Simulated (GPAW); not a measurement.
**Work function of Cl/Al(111) at several levels**

Wanted: work functions and dipole of Cl/Al(111), with the cost of each level.

Main program and level: GPAW 26.7.0; GPAW, PAW setups; slab in vacuum, relaxation, in the first sound run; inputs show where later runs differ.

## (1) The starting structure

The cell holds 5 atoms: 4 Al and 1 Cl. Cell: a = 2.864 Å, b = 2.864 Å, c = 22.673 Å, α = 90.0°, β = 90.0°, γ = 60.0°. Vacuum lies along c.

## (2) Relaxation

Forces are removed first; all later runs use this geometry. The lowest 2 atoms are held at bulk positions and keep their forces.

File run.py:

```python
import json
import numpy as np
from ase import Atoms
from ase.constraints import FixAtoms
from ase.optimize import BFGS
from gpaw import GPAW, PW

slab = Atoms(
    ['Al', 'Al', 'Al', 'Al', 'Cl'],
    positions=[
        [0.00000, 0.00000, 7.00000],
        [1.43189, 0.82670, 9.33827],
        [2.86378, 1.65341, 11.67654],
        [0.00000, 0.00000, 14.01481],
        [1.43189, 0.82670, 15.67278]],
    cell=[[2.86378, 0.0, 0.0], [1.43189, 2.48011, 0.0], [0.0, 0.0, 22.67278]],
    pbc=[True, True, False])

slab.calc = GPAW(mode=PW(400), xc='PBE', kpts={'size': (13, 13, 1), 'gamma': True},
                 occupations={'name': 'fermi-dirac', 'width': 0.1}, nbands='200%',
                 convergence={'density': 1e-05}, maxiter=200,
                 poissonsolver={'dipolelayer': 'xy'},
                 symmetry={'tolerance': 1e-3, 'extra_ids': [1, 1, 0, 0, 0]}, txt='slab.txt')
result = {}
slab.set_constraint(FixAtoms([0, 1]))
path = []
opt = BFGS(slab, maxstep=0.2)
opt.attach(lambda: path.append((slab.get_potential_energy(), slab.positions.tolist(), slab.get_forces().tolist())))
result['relaxed'] = bool(opt.run(fmax=0.03, steps=40))
result['path'] = path
energy = slab.get_potential_energy()
fermi = slab.calc.get_fermi_level()
v = slab.calc.get_electrostatic_potential().mean((0, 1)) - fermi
n = slab.calc.get_pseudo_density().mean((0, 1))
L = slab.cell[2, 2]
z = np.arange(len(v)) * L / len(v)
low, high = slab.positions[:, 2].min(), slab.positions[:, 2].max()
below, above = np.interp([low - 4.8, high + 4.8], z, v)
slopes = [np.interp(x, z, np.gradient(v, z)) for x in (low - 4.8, high + 4.8)]
eps = np.array([[slab.calc.get_eigenvalues(k, s) for k in range(len(slab.calc.get_ibz_k_points()))]
                for s in range(slab.calc.get_number_of_spins())]) - fermi
top, bottom = eps[eps < 0].max(), eps[eps > 0].min()
dipole = slab.get_dipole_moment()[2]
print(f'energy {energy:.4f} eV, Fermi level {fermi:.4f} eV, dipole {dipole:.5f} e A')
print(f'potential 4.8 A off the faces, from the Fermi level: lower {below:.4f} eV, upper {above:.4f} eV')
print(f'slope of the potential there: lower {slopes[0]:.5f}, upper {slopes[1]:.5f} eV/A')
print(f'nearest levels on the mesh: {top:.4f} and {bottom:.4f} eV')
print('magnetic moment', round(slab.get_magnetic_moment(), 3))
result.update(energy=energy, fermi=fermi, dipole=dipole, below=below, above=above, slopes=slopes, edges=[top, bottom],
              z=z.tolist(), v=v.tolist(), n=n.tolist(), positions=slab.positions.tolist(),
              forces=slab.get_forces(apply_constraint=False).tolist(), moments=slab.get_magnetic_moments().tolist())
json.dump(result, open('result.json', 'w'))
```

Command:

```bash
$ OMP_NUM_THREADS=1 OPENBLAS_NUM_THREADS=1 python run.py
```

The program printed:

```text
Step          Energy          fmax
BFGS:    0      -16.766382        1.436922
BFGS:    1      -16.810204        0.896783
BFGS:    2      -16.840269        0.072218
BFGS:    3      -16.840481        0.029469
energy -16.8099 eV, Fermi level 1.6794 eV, dipole -0.00465 e A
potential 4.8 A off the faces, from the Fermi level: lower 4.2040 eV, upper 4.3225 eV
slope of the potential there: lower -0.00086, upper 0.00013 eV/A
nearest levels on the mesh: -0.0667 and 0.0237 eV
magnetic moment 0.0
```

The job ended after 1.9 min (1 thread of Arm Neoverse V1, shared host; peak memory 0.18 GiB).

Step by step:

| step | energy less that of the first step (eV) | largest force (eV/Å) |
| --- | --- | --- |
| 1 | 0.0000 | 1.4369 |
| 2 | -0.0440 | 0.8968 |
| 3 | -0.0741 | 0.0722 |
| 4 | -0.0743 | 0.0295 |

The atoms that moved most (Å):

| atom | dx | dy | dz | length |
| --- | --- | --- | --- | --- |
| Al4 | 0.000 | 0.000 | -0.057 | 0.057 |
| Cl5 | 0.000 | 0.000 | 0.052 | 0.052 |
| Al3 | 0.000 | 0.000 | 0.011 | 0.011 |

Final coordinates:

```xyz
5
Lattice="2.8638 0.0000 0.0000 1.4319 2.4801 0.0000 0.0000 0.0000 22.6728" Properties=species:S:1:pos:R:3
Al    0.0000    0.0000    7.0000
Al    1.4319    0.8267    9.3383
Al    2.8638    1.6534   11.6878
Al    0.0000    0.0000   13.9574
Cl    1.4319    0.8267   15.7246
```

Numbers from this step:

- dipole along the normal: -0.004647 e·Å
- levels nearest the Fermi level on the mesh: -0.06667, 0.02369 eV from the Fermi level
- upper work function: 4.323 eV
- lower work function: 4.204 eV

The electrostatic potential energy of an electron (without an applied field's), less the Fermi level, planar mean oscillates, so the rows of the table below give means over windows of 2.27 Å about each position, cut where the curve ends. Its maxima inside the range that stand out by 2 % of the span (Å: eV): 8.2: -0.479, 10.5: -0.392, 12.8: -0.845, 14.9: -4.04. Its minima: 7.0: -15.9, 9.3: -15.8, 11.7: -15.8, 13.9: -16.5, 15.8: -24.5.

The electrostatic potential energy of an electron (without an applied field's), less the Fermi level, planar mean by z; means over each step:

| z (Å) | electrostatic potential energy of an electron (without an applied field's), less the Fermi level, planar mean (eV) |
| --- | --- |
| 1.14 | 4.21 |
| 3.41 | 4.18 |
| 5.68 | -0.277 |
| 7.95 | -6.87 |
| 10.22 | -6.83 |
| 12.49 | -7.37 |
| 14.76 | -12.6 |
| 17.03 | 0.213 |
| 19.30 | 4.32 |
| 21.57 | 4.32 |

The pseudo valence density, planar mean oscillates, so the rows of the table below give means over windows of 2.16 Å about each position, cut where the curve ends. Its maxima inside the range that stand out by 2 % of the span (Å: e/Å³): 6.5: 0.184, 7.6: 0.198, 8.9: 0.200, 9.9: 0.199, 11.2: 0.199, 13.4: 0.218, 15.5: 0.679, 16.0: 0.648. Its minima: 6.9: 0.148, 8.2: 0.177, 9.3: 0.142, 10.6: 0.174, 11.7: 0.144, 14.0: 0.141, 15.8: 0.619.

Pseudo valence density, planar mean against z; means over each step:

z (Å), pseudo valence density, planar mean (e/Å³) and a bar:
```
     1.08      0.000 
     3.24      0.000 
     5.40      0.057 ####
     7.56      0.178 #############
     9.72      0.179 #############
    11.88      0.184 ##############
    14.04      0.230 #################
    16.20      0.407 ##############################
    18.36      0.003 
    20.52      0.000
```

The relaxation lowered the energy of the cell by 0.0743 eV (energies extrapolated to zero smearing; the optimiser's log prints free energies). The largest force left on a free atom is 0.029 eV/Å.

## (3) Plane waves, PBE

The work function is the vacuum plateau of the electrostatic potential less the Fermi level; a dipole layer lets the two faces have plateaus of their own.

This step: GPAW, PAW setups; slab in vacuum (GPAW 26.7.0).

Edit run.py of step 2 so:

```diff
@@ -3,4 +3,2 @@
 from ase import Atoms
-from ase.constraints import FixAtoms
-from ase.optimize import BFGS
 from gpaw import GPAW, PW
@@ -12,5 +10,5 @@
         [1.43189, 0.82670, 9.33827],
-        [2.86378, 1.65341, 11.67654],
-        [0.00000, 0.00000, 14.01481],
-        [1.43189, 0.82670, 15.67278]],
+        [2.86378, 1.65341, 11.68783],
+        [-0.00000, 0.00000, 13.95736],
+        [1.43189, 0.82670, 15.72464]],
     cell=[[2.86378, 0.0, 0.0], [1.43189, 2.48011, 0.0], [0.0, 0.0, 22.67278]],
@@ -22,10 +20,4 @@
                  poissonsolver={'dipolelayer': 'xy'},
-                 symmetry={'tolerance': 1e-3, 'extra_ids': [1, 1, 0, 0, 0]}, txt='slab.txt')
+                 symmetry={'tolerance': 1e-3}, txt='slab.txt')
 result = {}
-slab.set_constraint(FixAtoms([0, 1]))
-path = []
-opt = BFGS(slab, maxstep=0.2)
-opt.attach(lambda: path.append((slab.get_potential_energy(), slab.positions.tolist(), slab.get_forces().tolist())))
-result['relaxed'] = bool(opt.run(fmax=0.03, steps=40))
-result['path'] = path
 energy = slab.get_potential_energy()
```

The program printed:

```text
energy -16.8099 eV, Fermi level 1.6794 eV, dipole -0.00467 e A
potential 4.8 A off the faces, from the Fermi level: lower 4.2040 eV, upper 4.3226 eV
slope of the potential there: lower -0.00085, upper 0.00013 eV/A
nearest levels on the mesh: -0.0667 and 0.0237 eV
magnetic moment 0.0
```

It took 35 s on 1 thread; peak memory 0.18 GiB.

Numbers from this step:

```yaml
dipole_along_the_normal: -0.004672 e·Å
```

The electrostatic potential energy of an electron (without an applied field's), less the Fermi level, planar mean oscillates, so the rows of the table below give means over windows of 2.27 Å about each position, cut where the curve ends. Its maxima inside the range that stand out by 2 % of the span (Å: eV): 8.2: -0.479, 10.5: -0.392, 12.8: -0.845, 14.9: -4.04. Its minima: 7.0: -15.9, 9.3: -15.8, 11.7: -15.8, 13.9: -16.5, 15.8: -24.5.

Electrostatic potential energy of an electron (without an applied field's), less the Fermi level, planar mean against z; means over each step:

(Unchanged from step 2.)

The pseudo valence density, planar mean oscillates, so the rows of the table below give means over windows of 2.16 Å about each position, cut where the curve ends. Its maxima inside the range that stand out by 2 % of the span (Å: e/Å³): 6.5: 0.184, 7.6: 0.198, 8.9: 0.200, 9.9: 0.199, 11.2: 0.199, 13.4: 0.218, 15.5: 0.679, 16.0: 0.648. Its minima: 6.9: 0.148, 8.2: 0.177, 9.3: 0.142, 10.6: 0.174, 11.7: 0.144, 14.0: 0.141, 15.8: 0.619.

The pseudo valence density, planar mean by z; means over each step:

| z (Å) | pseudo valence density, planar mean (e/Å³) |
| --- | --- |
| 1.08 | 1.9e-6 |
| 3.24 | 4.4e-4 |
| 5.40 | 0.0567 |
| 7.56 | 0.178 |
| 9.72 | 0.179 |
| 11.88 | 0.184 |
| 14.04 | 0.230 |
| 16.20 | 0.407 |
| 18.36 | 0.00280 |
| 20.52 | 3.9e-6 |

Force by atom:

| atom | x (eV/Å) | y (eV/Å) | z (eV/Å) | size |
| --- | --- | --- | --- | --- |
| Al1 | 0.000 | 0.000 | -0.130 | 0.130 |
| Al2 | 0.000 | 0.000 | 0.073 | 0.073 |
| Al3 | 0.000 | 0.000 | 0.030 | 0.030 |
| Al4 | 0.000 | 0.000 | 0.013 | 0.013 |
| Cl5 | 0.000 | 0.000 | 0.016 | 0.016 |

The potential is flat to 8.5e-4 eV/Å where it is read, so the vacuum is wide enough.

## (4) Self-consistent run: xc = "RPBE"

The same geometry under RPBE, to see how far the functional moves the levels against the vacuum.

Edit run.py of step 3 so:

```diff
@@ -16,3 +16,3 @@
 
-slab.calc = GPAW(mode=PW(400), xc='PBE', kpts={'size': (13, 13, 1), 'gamma': True},
+slab.calc = GPAW(mode=PW(400), xc='RPBE', kpts={'size': (13, 13, 1), 'gamma': True},
                  occupations={'name': 'fermi-dirac', 'width': 0.1}, nbands='200%',
```

The program printed:

```text
energy -15.4600 eV, Fermi level 1.7799 eV, dipole -0.00254 e A
potential 4.8 A off the faces, from the Fermi level: lower 4.1338 eV, upper 4.1981 eV
slope of the potential there: lower -0.00093, upper 0.00015 eV/A
nearest levels on the mesh: -0.0788 and 0.0279 eV
magnetic moment 0.0
```

The job ended after 35 s (1 thread; peak memory 0.18 GiB).

Numbers from this step:

```yaml
dipole_along_the_normal: -0.002541 e·Å
levels_nearest_the_fermi_level_on_the_mesh: -0.07877, 0.02792 eV from the Fermi level
upper_work_function: 4.198 eV
lower_work_function: 4.134 eV
```

The electrostatic potential energy of an electron (without an applied field's), less the Fermi level, planar mean oscillates, so the rows of the table below give means over windows of 2.27 Å about each position, cut where the curve ends. Its maxima inside the range that stand out by 2 % of the span (Å: eV): 8.2: -0.559, 10.5: -0.469, 12.8: -0.927, 14.9: -4.15. Its minima: 7.0: -16.0, 9.3: -15.9, 11.7: -16.0, 13.9: -16.7, 15.8: -24.6.

Table of electrostatic potential energy of an electron (without an applied field's), less the Fermi level, planar mean by z; means over each step:

| z (Å) | electrostatic potential energy of an electron (without an applied field's), less the Fermi level, planar mean (eV) |
| --- | --- |
| 1.14 | 4.14 |
| 3.41 | 4.11 |
| 5.68 | -0.354 |
| 7.95 | -6.97 |
| 10.22 | -6.93 |
| 12.49 | -7.48 |
| 14.76 | -12.7 |
| 17.03 | 0.0955 |
| 19.30 | 4.19 |
| 21.57 | 4.20 |

Table of pseudo valence density, planar mean by z:

| z (Å) | pseudo valence density, planar mean (e/Å³) |
| --- | --- |
| 0.00 | 0 |
| 0.65 | 7.8e-7 |
| 1.30 | 0 |
| 1.73 | 2.9e-6 |
| 2.38 | 1.9e-5 |
| 3.02 | 9.2e-5 |
| 3.67 | 4.7e-4 |
| 4.32 | 0.00230 |
| 4.75 | 0.00673 |
| 5.40 | 0.0327 |
| 6.05 | 0.114 |
| 6.69 | 0.180 |
| 7.34 | 0.187 |
| 7.99 | 0.179 |
| 8.42 | 0.183 |
| 9.07 | 0.175 |
| 9.72 | 0.193 |
| 10.36 | 0.177 |
| 11.01 | 0.193 |
| 11.44 | 0.174 |
| 12.09 | 0.196 |
| 12.74 | 0.189 |
| 13.39 | 0.218 |
| 14.04 | 0.141 |
| 14.47 | 0.215 |
| 15.12 | 0.517 |
| 15.76 | 0.618 |
| 16.41 | 0.345 |
| 17.06 | 0.0415 |
| 17.71 | 0.00457 |
| 18.14 | 0.00117 |
| 18.79 | 1.7e-4 |
| 19.43 | 2.5e-5 |
| 20.08 | 4.6e-6 |
| 20.73 | 9.0e-7 |
| 21.16 | 0 |
| 21.81 | 0 |
| 22.46 | 0 |

Force by atom:

| atom | x (eV/Å) | y (eV/Å) | z (eV/Å) | size |
| --- | --- | --- | --- | --- |
| Al1 | 0.000 | 0.000 | -0.199 | 0.199 |
| Al2 | 0.000 | 0.000 | 0.077 | 0.077 |
| Al3 | 0.000 | 0.000 | 0.023 | 0.023 |
| Al4 | 0.000 | 0.000 | -0.054 | 0.054 |
| Cl5 | 0.000 | 0.000 | 0.154 | 0.154 |

The upper face's work function is 4.198 eV, against 4.323 eV in the first plane-wave PBE run at this geometry.

## (5) Self-consistent run: xc = "vdW-DF2"

The same geometry under vdW-DF2, to see how far the functional moves the levels against the vacuum (the van der Waals functionals take revPBE setups).

Edit run.py of step 4 so:

```diff
@@ -16,3 +16,3 @@
 
-slab.calc = GPAW(mode=PW(400), xc='RPBE', kpts={'size': (13, 13, 1), 'gamma': True},
+slab.calc = GPAW(mode=PW(400), xc='vdW-DF2', kpts={'size': (13, 13, 1), 'gamma': True},
                  occupations={'name': 'fermi-dirac', 'width': 0.1}, nbands='200%',
```

The program printed:

```text
energy -131.7822 eV, Fermi level 1.5000 eV, dipole -0.01832 e A
potential 4.8 A off the faces, from the Fermi level: lower 4.3577 eV, upper 4.8249 eV
slope of the potential there: lower -0.00281, upper 0.00097 eV/A
nearest levels on the mesh: -0.0548 and 0.0322 eV
magnetic moment 0.0
```

Wall time 65 s (1 thread); peak memory 0.29 GiB.

Numbers from this step:

| Quantity | Value |
| --- | --- |
| dipole along the normal | -0.01832 e·Å |
| levels nearest the Fermi level on the mesh | -0.05475, 0.03217 eV from the Fermi level |
| upper work function | 4.825 eV |
| lower work function | 4.358 eV |

The electrostatic potential energy of an electron (without an applied field's), less the Fermi level, planar mean oscillates, so the rows of the table below give means over windows of 2.27 Å about each position, cut where the curve ends. Its maxima inside the range that stand out by 2 % of the span (Å: eV): 8.2: -0.530, 10.5: -0.444, 12.8: -0.886, 14.9: -4.09. Its minima: 7.0: -15.7, 9.3: -15.7, 11.7: -15.8, 13.9: -16.6, 15.8: -24.3.

Electrostatic potential energy of an electron (without an applied field's), less the Fermi level, planar mean against z; means over each step:

| z (Å) | electrostatic potential energy of an electron (without an applied field's), less the Fermi level, planar mean (eV) |
| --- | --- |
| 1.14 | 4.38 |
| 3.41 | 4.33 |
| 5.68 | -0.215 |
| 7.95 | -6.85 |
| 10.22 | -6.82 |
| 12.49 | -7.37 |
| 14.76 | -12.6 |
| 17.03 | 0.600 |
| 19.30 | 4.82 |
| 21.57 | 4.81 |

The upper face's work function is 4.825 eV, against 4.323 eV in the first plane-wave PBE run at this geometry.

## (6) Self-consistent run: xc = "LDA"

The same geometry under LDA, to see how far the functional moves the levels against the vacuum.

Edit run.py of step 5 so:

```diff
@@ -16,3 +16,3 @@
 
-slab.calc = GPAW(mode=PW(400), xc='vdW-DF2', kpts={'size': (13, 13, 1), 'gamma': True},
+slab.calc = GPAW(mode=PW(400), xc='LDA', kpts={'size': (13, 13, 1), 'gamma': True},
                  occupations={'name': 'fermi-dirac', 'width': 0.1}, nbands='200%',
```

The program printed:

```text
energy -19.2370 eV, Fermi level 1.4662 eV, dipole -0.00952 e A
potential 4.8 A off the faces, from the Fermi level: lower 4.3622 eV, upper 4.6043 eV
slope of the potential there: lower -0.00080, upper 0.00011 eV/A
nearest levels on the mesh: -0.0498 and 0.0177 eV
magnetic moment 0.0
```

Wall time 35 s (1 thread); peak memory 0.18 GiB.

This step gave:

```yaml
dipole_along_the_normal: -0.009519 e·Å
levels_nearest_the_fermi_level_on_the_mesh: -0.04984, 0.01768 eV from the Fermi level
upper_work_function: 4.604 eV
lower_work_function: 4.362 eV
```

The upper face's work function is 4.604 eV, against 4.323 eV in the first plane-wave PBE run at this geometry.

## (7) Self-consistent run: xc = "revPBE"

The same geometry under revPBE, to see how far the functional moves the levels against the vacuum.

Edit run.py of step 6 so:

```diff
@@ -16,3 +16,3 @@
 
-slab.calc = GPAW(mode=PW(400), xc='LDA', kpts={'size': (13, 13, 1), 'gamma': True},
+slab.calc = GPAW(mode=PW(400), xc='revPBE', kpts={'size': (13, 13, 1), 'gamma': True},
                  occupations={'name': 'fermi-dirac', 'width': 0.1}, nbands='200%',
```

The program printed:

```text
energy -15.6350 eV, Fermi level 1.7683 eV, dipole -0.00242 e A
potential 4.8 A off the faces, from the Fermi level: lower 4.1349 eV, upper 4.1961 eV
slope of the potential there: lower -0.00090, upper 0.00014 eV/A
nearest levels on the mesh: -0.0765 and 0.0271 eV
magnetic moment 0.0
```

Run time: 35 s. Hardware: 1 thread; peak memory 0.18 GiB.

Numbers from this step:

```yaml
dipole_along_the_normal: -0.002416 e·Å
levels_nearest_the_fermi_level_on_the_mesh: -0.07649, 0.02709 eV from the Fermi level
upper_work_function: 4.196 eV
lower_work_function: 4.135 eV
```

Electrostatic potential energy of an electron (without an applied field's), less the Fermi level, planar mean against z:

| z (Å) | electrostatic potential energy of an electron (without an applied field's), less the Fermi level, planar mean (eV) |
| --- | --- |
| 0.0 | 4.17 |
| 0.5 | 4.14 |
| 1.0 | 4.14 |
| 1.5 | 4.14 |
| 2.0 | 4.14 |
| 2.5 | 4.13 |
| 3.0 | 4.13 |
| 3.5 | 4.13 |
| 4.0 | 4.11 |
| 4.5 | 4.03 |
| 5.0 | 3.77 |
| 5.5 | 2.87 |
| 6.0 | -0.0506 |
| 6.5 | -7.70 |
| 7.0 | -15.9 |
| 7.5 | -7.82 |
| 8.0 | -1.00 |
| 8.5 | -2.32 |
| 9.0 | -11.4 |
| 9.5 | -14.8 |
| 10.0 | -4.70 |
| 10.5 | -0.465 |
| 11.0 | -4.26 |
| 11.5 | -14.2 |
| 12.0 | -11.9 |
| 12.5 | -2.78 |
| 13.0 | -1.46 |
| 13.5 | -8.87 |
| 14.0 | -16.6 |
| 14.5 | -8.32 |
| 15.0 | -4.52 |
| 15.5 | -19.0 |
| 16.0 | -16.2 |
| 16.5 | -0.209 |
| 17.0 | 3.39 |
| 17.5 | 4.04 |
| 18.0 | 4.16 |
| 18.5 | 4.19 |
| 19.0 | 4.19 |
| 19.5 | 4.20 |
| 20.0 | 4.20 |
| 20.5 | 4.20 |
| 21.0 | 4.20 |
| 21.5 | 4.20 |
| 22.0 | 4.20 |
| 22.5 | 4.18 |

The upper face's work function is 4.196 eV, against 4.323 eV in the first plane-wave PBE run at this geometry.

## (8) OptPBE vdW: xc = "optPBE-vdW"

The same geometry under optPBE-vdW, to see how far the functional moves the levels against the vacuum (the van der Waals functionals take revPBE setups).

Edit run.py of step 7 so:

```diff
@@ -16,3 +16,3 @@
 
-slab.calc = GPAW(mode=PW(400), xc='revPBE', kpts={'size': (13, 13, 1), 'gamma': True},
+slab.calc = GPAW(mode=PW(400), xc='optPBE-vdW', kpts={'size': (13, 13, 1), 'gamma': True},
                  occupations={'name': 'fermi-dirac', 'width': 0.1}, nbands='200%',
```

The program printed:

```text
energy -42.5618 eV, Fermi level 1.6002 eV, dipole -0.00949 e A
potential 4.8 A off the faces, from the Fermi level: lower 4.3228 eV, upper 4.5643 eV
slope of the potential there: lower -0.00137, upper 0.00017 eV/A
nearest levels on the mesh: -0.0732 and 0.0350 eV
magnetic moment 0.0
```

The job ended after 46 s (1 thread; peak memory 0.29 GiB).

Numbers from this step:

```
dipole along the normal                    : -0.009487 e·Å
levels nearest the Fermi level on the mesh : -0.07317, 0.03498 eV from the Fermi level
upper work function                        : 4.564 eV
lower work function                        : 4.323 eV
```

The electrostatic potential energy of an electron (without an applied field's), less the Fermi level, planar mean oscillates, so the rows of the table below give means over windows of 2.27 Å about each position, cut where the curve ends. Its maxima inside the range that stand out by 2 % of the span (Å: eV): 8.2: -0.538, 10.5: -0.451, 12.8: -0.899, 14.9: -4.07. Its minima: 7.0: -15.8, 9.3: -15.8, 11.7: -15.8, 13.9: -16.6, 15.8: -24.5.

Electrostatic potential energy of an electron (without an applied field's), less the Fermi level, planar mean against z; means over each step:

| z (Å) | electrostatic potential energy of an electron (without an applied field's), less the Fermi level, planar mean (eV) |
| --- | --- |
| 1.14 | 4.33 |
| 3.41 | 4.30 |
| 5.68 | -0.249 |
| 7.95 | -6.90 |
| 10.22 | -6.86 |
| 12.49 | -7.41 |
| 14.76 | -12.6 |
| 17.03 | 0.380 |
| 19.30 | 4.56 |
| 21.57 | 4.56 |

The upper face's work function is 4.564 eV, against 4.323 eV in the first plane-wave PBE run at this geometry.

(Part 1 of 2 ends here.)

[Logs are printed without paths, hosts, clocks, repeated set-up lines and the standing remarks that a program may print on its own settings, such as how far it seeks lower states.]

[Hosts, paths, dates, database ids (printed as entryN), source tags and the programs' standing remarks are cut or masked in the printed files.]
